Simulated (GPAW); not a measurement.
**S/Ag(111): work function by functional and basis**

Aim: the work function of both faces of S/Ag(111), and its spread over functionals and bases.

Method: GPAW, PAW setups; slab in vacuum, relaxation, in the first sound run; inputs show where later runs differ, in GPAW 26.7.0.

## (1) Starting point

The cell holds 5 atoms: 4 Ag and 1 S. Its edges and angles: a = 2.892 Å, b = 2.892 Å, c = 25.110 Å, α = 90.0°, β = 90.0°, γ = 60.0°. Vacuum lies along c.

## (2) Relaxation

The atoms are relaxed first, since the surface dipole, and with it the work function, follows the positions of the outer layers. The lowest 2 atoms are held at bulk positions and keep their forces.

run.py reads:

```python
import json
import numpy as np
from ase import Atoms
from ase.constraints import FixAtoms
from ase.optimize import BFGS
from gpaw import GPAW, PW

slab = Atoms(
    ['Ag', 'Ag', 'Ag', 'Ag', 'S'],
    positions=[
        [0.00000, 0.00000, 8.00000],
        [1.44603, 0.83487, 10.36136],
        [2.89207, 1.66974, 12.72273],
        [0.00000, 0.00000, 15.08409],
        [1.44603, 0.83487, 17.10958]],
    cell=[[2.89207, 0.0, 0.0], [1.44603, 2.5046, 0.0], [0.0, 0.0, 25.10958]],
    pbc=[True, True, False])

slab.calc = GPAW(mode=PW(400), xc='PBE', kpts={'size': (12, 12, 1), 'gamma': True},
                 occupations={'name': 'fermi-dirac', 'width': 0.1}, nbands='160%',
                 convergence={'density': 1e-05}, maxiter=200,
                 poissonsolver={'dipolelayer': 'xy'},
                 symmetry={'tolerance': 1e-3, 'extra_ids': [1, 1, 0, 0, 0]}, txt='slab.txt')
result = {}
slab.set_constraint(FixAtoms([0, 1]))
path = []
opt = BFGS(slab, maxstep=0.2)
opt.attach(lambda: path.append((slab.get_potential_energy(), slab.positions.tolist(), slab.get_forces().tolist())))
result['relaxed'] = bool(opt.run(fmax=0.03, steps=40))
result['path'] = path
energy = slab.get_potential_energy()
fermi = slab.calc.get_fermi_level()
v = slab.calc.get_electrostatic_potential().mean((0, 1)) - fermi
n = slab.calc.get_pseudo_density().mean((0, 1))
L = slab.cell[2, 2]
z = np.arange(len(v)) * L / len(v)
low, high = slab.positions[:, 2].min(), slab.positions[:, 2].max()
below, above = np.interp([low - 5.8, high + 5.8], z, v)
slopes = [np.interp(x, z, np.gradient(v, z)) for x in (low - 5.8, high + 5.8)]
eps = np.array([[slab.calc.get_eigenvalues(k, s) for k in range(len(slab.calc.get_ibz_k_points()))]
                for s in range(slab.calc.get_number_of_spins())]) - fermi
top, bottom = eps[eps < 0].max(), eps[eps > 0].min()
dipole = slab.get_dipole_moment()[2]
print(f'energy {energy:.4f} eV, Fermi level {fermi:.4f} eV, dipole {dipole:.5f} e A')
print(f'potential 5.8 A off the faces, from the Fermi level: lower {below:.4f} eV, upper {above:.4f} eV')
print(f'slope of the potential there: lower {slopes[0]:.5f}, upper {slopes[1]:.5f} eV/A')
print(f'nearest levels on the mesh: {top:.4f} and {bottom:.4f} eV')
print('magnetic moment', round(slab.get_magnetic_moment(), 3))
result.update(energy=energy, fermi=fermi, dipole=dipole, below=below, above=above, slopes=slopes, edges=[top, bottom],
              z=z.tolist(), v=v.tolist(), n=n.tolist(), positions=slab.positions.tolist(),
              forces=slab.get_forces(apply_constraint=False).tolist(), moments=slab.get_magnetic_moments().tolist())
json.dump(result, open('result.json', 'w'))
```

Run with:

```sh
> OMP_NUM_THREADS=1 OPENBLAS_NUM_THREADS=1 python run.py
```

The program printed:

```text
Step          Energy          fmax
BFGS:    0      -14.087170        0.527273
BFGS:    1      -14.092423        0.476251
BFGS:    2      -14.112642        0.156519
BFGS:    3      -14.114023        0.173763
BFGS:    4      -14.115733        0.206306
BFGS:    5      -14.117620        0.194562
BFGS:    6      -14.119443        0.138562
BFGS:    7      -14.120700        0.163609
BFGS:    8      -14.121658        0.191028
BFGS:    9      -14.122923        0.193711
BFGS:   10      -14.125347        0.167794
BFGS:   11      -14.128727        0.121569
BFGS:   12      -14.130957        0.076305
BFGS:   13      -14.131572        0.021314
energy -14.0917 eV, Fermi level 1.0764 eV, dipole -0.04779 e A
potential 5.8 A off the faces, from the Fermi level: lower 4.4759 eV, upper 5.6734 eV
slope of the potential there: lower -0.00023, upper 0.00003 eV/A
nearest levels on the mesh: -0.0433 and 0.0159 eV
magnetic moment 0.0
```

Wall time 19 min (1 thread of Arm Neoverse V2, shared host); peak memory 0.24 GiB.

Step by step:

| step | energy less that of the first step (eV) | largest force (eV/Å) |
| --- | --- | --- |
| 1 | 0.0000 | 0.5273 |
| 2 | -0.0053 | 0.4763 |
| 3 | -0.0257 | 0.1565 |
| 4 | -0.0271 | 0.1738 |
| 5 | -0.0288 | 0.2063 |
| 6 | -0.0307 | 0.1946 |
| 7 | -0.0325 | 0.1386 |
| 8 | -0.0336 | 0.1636 |
| 9 | -0.0345 | 0.1910 |
| 10 | -0.0357 | 0.1937 |
| 11 | -0.0379 | 0.1678 |
| 12 | -0.0409 | 0.1216 |
| 13 | -0.0429 | 0.0763 |
| 14 | -0.0435 | 0.0213 |

The atoms that moved most (Å):

| atom | dx | dy | dz | length |
| --- | --- | --- | --- | --- |
| S5 | 0.000 | 0.000 | 0.250 | 0.250 |
| Ag4 | 0.000 | 0.000 | 0.104 | 0.104 |
| Ag3 | 0.000 | 0.000 | 0.054 | 0.054 |

The relaxed structure:

```xyz
5
Lattice="2.8921 0.0000 0.0000 1.4460 2.5046 0.0000 0.0000 0.0000 25.1096" Properties=species:S:1:pos:R:3
Ag    0.0000    0.0000    8.0000
Ag    1.4460    0.8349   10.3614
Ag    2.8921    1.6697   12.7768
Ag    0.0000    0.0000   15.1886
S     1.4460    0.8349   17.3595
```

This step gave:

```yaml
dipole_along_the_normal: -0.04779 e·Å
levels_nearest_the_fermi_level_on_the_mesh: -0.04333, 0.01593 eV from the Fermi level
upper_work_function: 5.673 eV
lower_work_function: 4.476 eV
```

The electrostatic potential energy of an electron (without an applied field's), less the Fermi level, planar mean oscillates, so the rows of the table below give means over windows of 2.41 Å about each position, cut where the curve ends. Its maxima inside the range that stand out by 2 % of the span (Å: eV): 9.2: 0.769, 11.6: 1.05, 14.0: 1.10, 16.3: 0.524. Its minima: 8.0: -20.5, 10.4: -20.8, 12.8: -20.7, 15.2: -20.8, 17.4: -23.7.

Electrostatic potential energy of an electron (without an applied field's), less the Fermi level, planar mean against z; means over each step:

z (Å), electrostatic potential energy of an electron (without an applied field's), less the Fermi level, planar mean (eV) and a bar from the least value:
```
     1.21        4.5 ############################
     3.62        4.5 ###########################
     6.03        3.4 #########################
     8.44       -8.0 #
    10.85       -8.0 #
    13.26       -7.9 #
    15.67       -8.5 
    18.08       -5.0 #######
    20.48        5.7 ##############################
    22.90        5.7 ##############################
```

The pseudo valence density, planar mean oscillates, so the rows of the table below give means over windows of 2.41 Å about each position, cut where the curve ends. Its maxima inside the range that stand out by 2 % of the span (Å: e/Å³): 8.0: 2.54, 10.5: 2.44, 12.8: 2.57, 15.3: 2.48, 16.9: 0.483, 17.6: 0.479. Its minima: 9.2: 0.191, 11.5: 0.181, 14.0: 0.182, 16.3: 0.244, 17.4: 0.420.

Pseudo valence density, planar mean against z; means over each step:

z (Å), pseudo valence density, planar mean (e/Å³) and a bar:
```
     3.62       0.00 
     6.03       0.05 #
     8.44       0.98 #############################
    10.85       0.97 #############################
    13.26       0.97 #############################
    15.67       1.00 ##############################
    18.08       0.27 ########
    20.48       0.00 
    22.90       0.00
```

The relaxation lowered the energy of the cell by 0.0435 eV (energies extrapolated to zero smearing; the optimiser's log prints free energies). The largest force left on a free atom is 0.021 eV/Å.

## (3) Plane waves, PBE

The work function is the vacuum plateau of the electrostatic potential less the Fermi level; a dipole layer lets the two faces have plateaus of their own.

This step: GPAW, PAW setups; slab in vacuum (GPAW 26.7.0).

Edit run.py of step 2 so:

```diff
@@ -3,4 +3,2 @@
 from ase import Atoms
-from ase.constraints import FixAtoms
-from ase.optimize import BFGS
 from gpaw import GPAW, PW
@@ -12,5 +10,5 @@
         [1.44603, 0.83487, 10.36136],
-        [2.89207, 1.66974, 12.72273],
-        [0.00000, 0.00000, 15.08409],
-        [1.44603, 0.83487, 17.10958]],
+        [2.89207, 1.66974, 12.77683],
+        [-0.00000, -0.00000, 15.18858],
+        [1.44603, 0.83487, 17.35952]],
     cell=[[2.89207, 0.0, 0.0], [1.44603, 2.5046, 0.0], [0.0, 0.0, 25.10958]],
@@ -22,10 +20,4 @@
                  poissonsolver={'dipolelayer': 'xy'},
-                 symmetry={'tolerance': 1e-3, 'extra_ids': [1, 1, 0, 0, 0]}, txt='slab.txt')
+                 symmetry={'tolerance': 1e-3}, txt='slab.txt')
 result = {}
-slab.set_constraint(FixAtoms([0, 1]))
-path = []
-opt = BFGS(slab, maxstep=0.2)
-opt.attach(lambda: path.append((slab.get_potential_energy(), slab.positions.tolist(), slab.get_forces().tolist())))
-result['relaxed'] = bool(opt.run(fmax=0.03, steps=40))
-result['path'] = path
 energy = slab.get_potential_energy()
```

The program printed:

```text
energy -14.0917 eV, Fermi level 1.0764 eV, dipole -0.04786 e A
potential 5.8 A off the faces, from the Fermi level: lower 4.4758 eV, upper 5.6736 eV
slope of the potential there: lower -0.00024, upper 0.00001 eV/A
nearest levels on the mesh: -0.0434 and 0.0158 eV
magnetic moment 0.0
```

Wall time 2.5 min (1 thread); peak memory 0.24 GiB.

Numbers from this step:

- dipole along the normal: -0.04786 e·Å
- levels nearest the Fermi level on the mesh: -0.04340, 0.01576 eV from the Fermi level
- upper work function: 5.674 eV

Table of electrostatic potential energy of an electron (without an applied field's), less the Fermi level, planar mean by z:

z (Å), electrostatic potential energy of an electron (without an applied field's), less the Fermi level, planar mean (eV) and a bar from the least value:
```
      0.0        5.1 #############################
      0.5        4.5 #############################
      1.0        4.5 #############################
      1.5        4.5 #############################
      2.0        4.5 #############################
      2.5        4.5 #############################
      3.0        4.5 #############################
      3.5        4.5 #############################
      4.0        4.5 #############################
      4.5        4.5 #############################
      5.0        4.5 #############################
      5.5        4.4 #############################
      6.0        4.2 ############################
      6.5        3.5 ############################
      7.0        0.9 #########################
      7.5       -8.9 ##############
      8.0      -20.4 #
      8.5       -8.9 ##############
      9.0        0.3 ########################
      9.5       -1.2 ######################
     10.0      -13.5 ########
     10.5      -19.4 ##
     11.0       -5.2 ##################
     11.5        1.0 #########################
     12.0       -2.3 #####################
     12.5      -16.0 ######
     13.0      -17.5 ####
     13.5       -3.2 ####################
     14.0        1.1 #########################
     14.5       -4.1 ###################
     15.0      -18.4 ###
     15.5      -15.2 ######
     16.0       -1.9 #####################
     16.5       -0.2 #######################
     17.0      -12.3 ##########
     17.5      -20.9 
     18.0       -2.3 #####################
     18.5        4.0 ############################
     19.0        5.3 ##############################
     19.5        5.6 ##############################
     20.0        5.7 ##############################
     20.5        5.7 ##############################
     21.0        5.7 ##############################
     21.5        5.7 ##############################
     22.0        5.7 ##############################
     22.5        5.7 ##############################
     23.0        5.7 ##############################
     23.5        5.7 ##############################
     24.0        5.7 ##############################
     24.5        5.7 ##############################
     25.0        5.3 ##############################
```

The pseudo valence density, planar mean oscillates, so the rows of the table below give means over windows of 2.41 Å about each position, cut where the curve ends. Its maxima inside the range that stand out by 2 % of the span (Å: e/Å³): 8.0: 2.54, 10.5: 2.44, 12.8: 2.57, 15.3: 2.48, 16.9: 0.483, 17.6: 0.479. Its minima: 9.2: 0.191, 11.5: 0.181, 14.0: 0.182, 16.3: 0.244, 17.4: 0.420.

Table of pseudo valence density, planar mean by z; means over each step:

z (Å), pseudo valence density, planar mean (e/Å³) and a bar:
```
     3.62       0.00 
     6.03       0.05 #
     8.44       0.98 #############################
    10.85       0.97 #############################
    13.26       0.97 #############################
    15.67       1.00 ##############################
    18.08       0.27 ########
    20.48       0.00 
    22.90       0.00
```

Force by atom:

| atom | x (eV/Å) | y (eV/Å) | z (eV/Å) | size |
| --- | --- | --- | --- | --- |
| Ag1 | 0.000 | 0.000 | -0.137 | 0.137 |
| Ag2 | 0.000 | 0.000 | 0.145 | 0.145 |
| Ag3 | 0.000 | 0.000 | 0.002 | 0.002 |
| Ag4 | 0.000 | 0.000 | -0.021 | 0.021 |
| S5 | 0.000 | 0.000 | 0.011 | 0.011 |

The potential is flat to 2.4e-4 eV/Å where it is read, so the vacuum is wide enough.

## (4) OptPBE vdW: xc = "optPBE-vdW"

The same geometry under optPBE-vdW, to see how far the functional moves the levels against the vacuum (the van der Waals functionals take revPBE setups).

Edit run.py of step 3 so:

```diff
@@ -16,3 +16,3 @@
 
-slab.calc = GPAW(mode=PW(400), xc='PBE', kpts={'size': (12, 12, 1), 'gamma': True},
+slab.calc = GPAW(mode=PW(400), xc='optPBE-vdW', kpts={'size': (12, 12, 1), 'gamma': True},
                  occupations={'name': 'fermi-dirac', 'width': 0.1}, nbands='160%',
```

The program printed:

```text
energy -78.4501 eV, Fermi level 0.9865 eV, dipole -0.04975 e A
potential 5.8 A off the faces, from the Fermi level: lower 4.6593 eV, upper 5.9041 eV
slope of the potential there: lower -0.00028, upper 0.00002 eV/A
nearest levels on the mesh: -0.0095 and 0.0579 eV
magnetic moment 0.0
```

Elapsed: 2.4 min, on 1 thread; peak memory 0.36 GiB.

Numbers from this step:

* dipole along the normal: -0.04975 e·Å
* levels nearest the Fermi level on the mesh: -0.009510, 0.05789 eV from the Fermi level
* upper work function: 5.904 eV
* lower work function: 4.659 eV

Table of electrostatic potential energy of an electron (without an applied field's), less the Fermi level, planar mean by z:

| z (Å) | electrostatic potential energy of an electron (without an applied field's), less the Fermi level, planar mean (eV) |
| --- | --- |
| 0.0 | 5.28 |
| 0.5 | 4.66 |
| 1.0 | 4.66 |
| 1.5 | 4.66 |
| 2.0 | 4.66 |
| 2.5 | 4.66 |
| 3.0 | 4.66 |
| 3.5 | 4.66 |
| 4.0 | 4.66 |
| 4.5 | 4.65 |
| 5.0 | 4.63 |
| 5.5 | 4.55 |
| 6.0 | 4.33 |
| 6.5 | 3.60 |
| 7.0 | 0.945 |
| 7.5 | -8.91 |
| 8.0 | -20.4 |
| 8.5 | -8.96 |
| 9.0 | 0.119 |
| 9.5 | -1.33 |
| 10.0 | -13.6 |
| 10.5 | -19.4 |
| 11.0 | -5.27 |
| 11.5 | 0.841 |
| 12.0 | -2.43 |
| 12.5 | -16.0 |
| 13.0 | -17.5 |
| 13.5 | -3.31 |
| 14.0 | 0.956 |
| 14.5 | -4.12 |
| 15.0 | -18.4 |
| 15.5 | -15.2 |
| 16.0 | -1.97 |
| 16.5 | -0.244 |
| 17.0 | -12.2 |
| 17.5 | -20.8 |
| 18.0 | -2.20 |
| 18.5 | 4.14 |
| 19.0 | 5.53 |
| 19.5 | 5.82 |
| 20.0 | 5.89 |
| 20.5 | 5.90 |
| 21.0 | 5.90 |
| 21.5 | 5.90 |
| 22.0 | 5.90 |
| 22.5 | 5.90 |
| 23.0 | 5.90 |
| 23.5 | 5.90 |
| 24.0 | 5.90 |
| 24.5 | 5.90 |
| 25.0 | 5.48 |

Pseudo valence density, planar mean against z:

| z (Å) | pseudo valence density, planar mean (e/Å³) |
| --- | --- |
| 4.0 | 1.0e-4 |
| 4.5 | 3.1e-4 |
| 5.0 | 9.4e-4 |
| 5.5 | 0.00305 |
| 6.0 | 0.0102 |
| 6.5 | 0.0362 |
| 7.0 | 0.167 |
| 7.5 | 0.884 |
| 8.0 | 2.48 |
| 8.5 | 0.922 |
| 9.0 | 0.222 |
| 9.5 | 0.305 |
| 10.0 | 1.41 |
| 10.5 | 2.30 |
| 11.0 | 0.582 |
| 11.5 | 0.181 |
| 12.0 | 0.379 |
| 12.5 | 1.77 |
| 13.0 | 2.00 |
| 13.5 | 0.446 |
| 14.0 | 0.181 |
| 14.5 | 0.494 |
| 15.0 | 2.11 |
| 15.5 | 1.61 |
| 16.0 | 0.357 |
| 16.5 | 0.288 |
| 17.0 | 0.483 |
| 17.5 | 0.458 |
| 18.0 | 0.347 |
| 18.5 | 0.0980 |
| 19.0 | 0.0203 |
| 19.5 | 0.00421 |
| 20.0 | 9.5e-4 |
| 20.5 | 2.1e-4 |

Force by atom:

| atom | x (eV/Å) | y (eV/Å) | z (eV/Å) | size |
| --- | --- | --- | --- | --- |
| Ag1 | 0.000 | 0.000 | -0.362 | 0.362 |
| Ag2 | 0.000 | 0.000 | 0.173 | 0.173 |
| Ag3 | 0.000 | 0.000 | 0.009 | 0.009 |
| Ag4 | 0.000 | 0.000 | -0.119 | 0.119 |
| S5 | 0.000 | 0.000 | 0.298 | 0.298 |

The upper face's work function is 5.904 eV, against 5.674 eV in the first plane-wave PBE run at this geometry.

## (5) Self-consistent run: xc = "vdW-DF2"

The same geometry under vdW-DF2, to see how far the functional moves the levels against the vacuum (the van der Waals functionals take revPBE setups).

Edit run.py of step 4 so:

```diff
@@ -16,3 +16,3 @@
 
-slab.calc = GPAW(mode=PW(400), xc='optPBE-vdW', kpts={'size': (12, 12, 1), 'gamma': True},
+slab.calc = GPAW(mode=PW(400), xc='vdW-DF2', kpts={'size': (12, 12, 1), 'gamma': True},
                  occupations={'name': 'fermi-dirac', 'width': 0.1}, nbands='160%',
```

The program printed:

```text
energy -411.4420 eV, Fermi level 0.9557 eV, dipole -0.04821 e A
potential 5.8 A off the faces, from the Fermi level: lower 4.8637 eV, upper 6.0702 eV
slope of the potential there: lower -0.00041, upper 0.00006 eV/A
nearest levels on the mesh: -0.0278 and 0.0181 eV
magnetic moment 0.0
```

Wall time 3.9 min (1 thread); peak memory 0.36 GiB.

This step gave:

```
dipole along the normal                    : -0.04821 e·Å
levels nearest the Fermi level on the mesh : -0.02780, 0.01810 eV from the Fermi level
upper work function                        : 6.070 eV
lower work function                        : 4.864 eV
```

The upper face's work function is 6.070 eV, against 5.674 eV in the first plane-wave PBE run at this geometry.

## (6) Self-consistent run: xc = "RPBE"

The same geometry under RPBE, to see how far the functional moves the levels against the vacuum.

Edit run.py of step 5 so:

```diff
@@ -16,3 +16,3 @@
 
-slab.calc = GPAW(mode=PW(400), xc='vdW-DF2', kpts={'size': (12, 12, 1), 'gamma': True},
+slab.calc = GPAW(mode=PW(400), xc='RPBE', kpts={'size': (12, 12, 1), 'gamma': True},
                  occupations={'name': 'fermi-dirac', 'width': 0.1}, nbands='160%',
```

The program printed:

```text
energy -11.7187 eV, Fermi level 1.2157 eV, dipole -0.05240 e A
potential 5.8 A off the faces, from the Fermi level: lower 4.2747 eV, upper 5.5858 eV
slope of the potential there: lower -0.00024, upper 0.00003 eV/A
nearest levels on the mesh: -0.0371 and 0.0196 eV
magnetic moment 0.0
```

Run time: 2.4 min. Hardware: 1 thread; peak memory 0.24 GiB.

This step gave:

| Property | Result |
| --- | --- |
| dipole along the normal | -0.05240 e·Å |
| levels nearest the Fermi level on the mesh | -0.03709, 0.01963 eV from the Fermi level |
| upper work function | 5.586 eV |
| lower work function | 4.275 eV |

The upper face's work function is 5.586 eV, against 5.674 eV in the first plane-wave PBE run at this geometry.

## (7) Self-consistent run: xc = "revPBE"

The same geometry under revPBE, to see how far the functional moves the levels against the vacuum.

Edit run.py of step 6 so:

```diff
@@ -16,3 +16,3 @@
 
-slab.calc = GPAW(mode=PW(400), xc='RPBE', kpts={'size': (12, 12, 1), 'gamma': True},
+slab.calc = GPAW(mode=PW(400), xc='revPBE', kpts={'size': (12, 12, 1), 'gamma': True},
                  occupations={'name': 'fermi-dirac', 'width': 0.1}, nbands='160%',
```

The program printed:

```text
energy -12.1333 eV, Fermi level 1.1920 eV, dipole -0.05138 e A
potential 5.8 A off the faces, from the Fermi level: lower 4.2986 eV, upper 5.5844 eV
slope of the potential there: lower -0.00025, upper -0.00006 eV/A
nearest levels on the mesh: -0.0398 and 0.0227 eV
magnetic moment 0.0
```

Wall time 2.1 min (1 thread); peak memory 0.24 GiB.

This step gave:

```yaml
dipole_along_the_normal: -0.05138 e·Å
levels_nearest_the_fermi_level_on_the_mesh: -0.03981, 0.02266 eV from the Fermi level
upper_work_function: 5.584 eV
lower_work_function: 4.299 eV
```

The upper face's work function is 5.584 eV, against 5.674 eV in the first plane-wave PBE run at this geometry.

## (8) Self-consistent run: xc = "LDA"

The same geometry under LDA, to see how far the functional moves the levels against the vacuum.

Edit run.py of step 7 so:

```diff
@@ -16,3 +16,3 @@
 
-slab.calc = GPAW(mode=PW(400), xc='revPBE', kpts={'size': (12, 12, 1), 'gamma': True},
+slab.calc = GPAW(mode=PW(400), xc='LDA', kpts={'size': (12, 12, 1), 'gamma': True},
                  occupations={'name': 'fermi-dirac', 'width': 0.1}, nbands='160%',
```

The program printed:

```text
energy -18.6926 eV, Fermi level 0.7326 eV, dipole -0.03952 e A
potential 5.8 A off the faces, from the Fermi level: lower 4.8975 eV, upper 5.8868 eV
slope of the potential there: lower -0.00019, upper 0.00004 eV/A
nearest levels on the mesh: -0.0606 and 0.0215 eV
magnetic moment 0.0
```

Elapsed: 1.9 min, on 1 thread; peak memory 0.24 GiB.

This step gave:

```
dipole along the normal                    : -0.03952 e·Å
levels nearest the Fermi level on the mesh : -0.06063, 0.02149 eV from the Fermi level
upper work function                        : 5.887 eV
lower work function                        : 4.898 eV
```

The upper face's work function is 5.887 eV, against 5.674 eV in the first plane-wave PBE run at this geometry.

[end of part 1 of 2]

[Logs are printed without paths, hosts, clocks, repeated set-up lines and the standing remarks that a program may print on its own settings, such as how far it seeks lower states.]

[Hosts, paths, dates, database ids (printed as entryN), source tags and the programs' standing remarks are cut or masked in the printed files.]
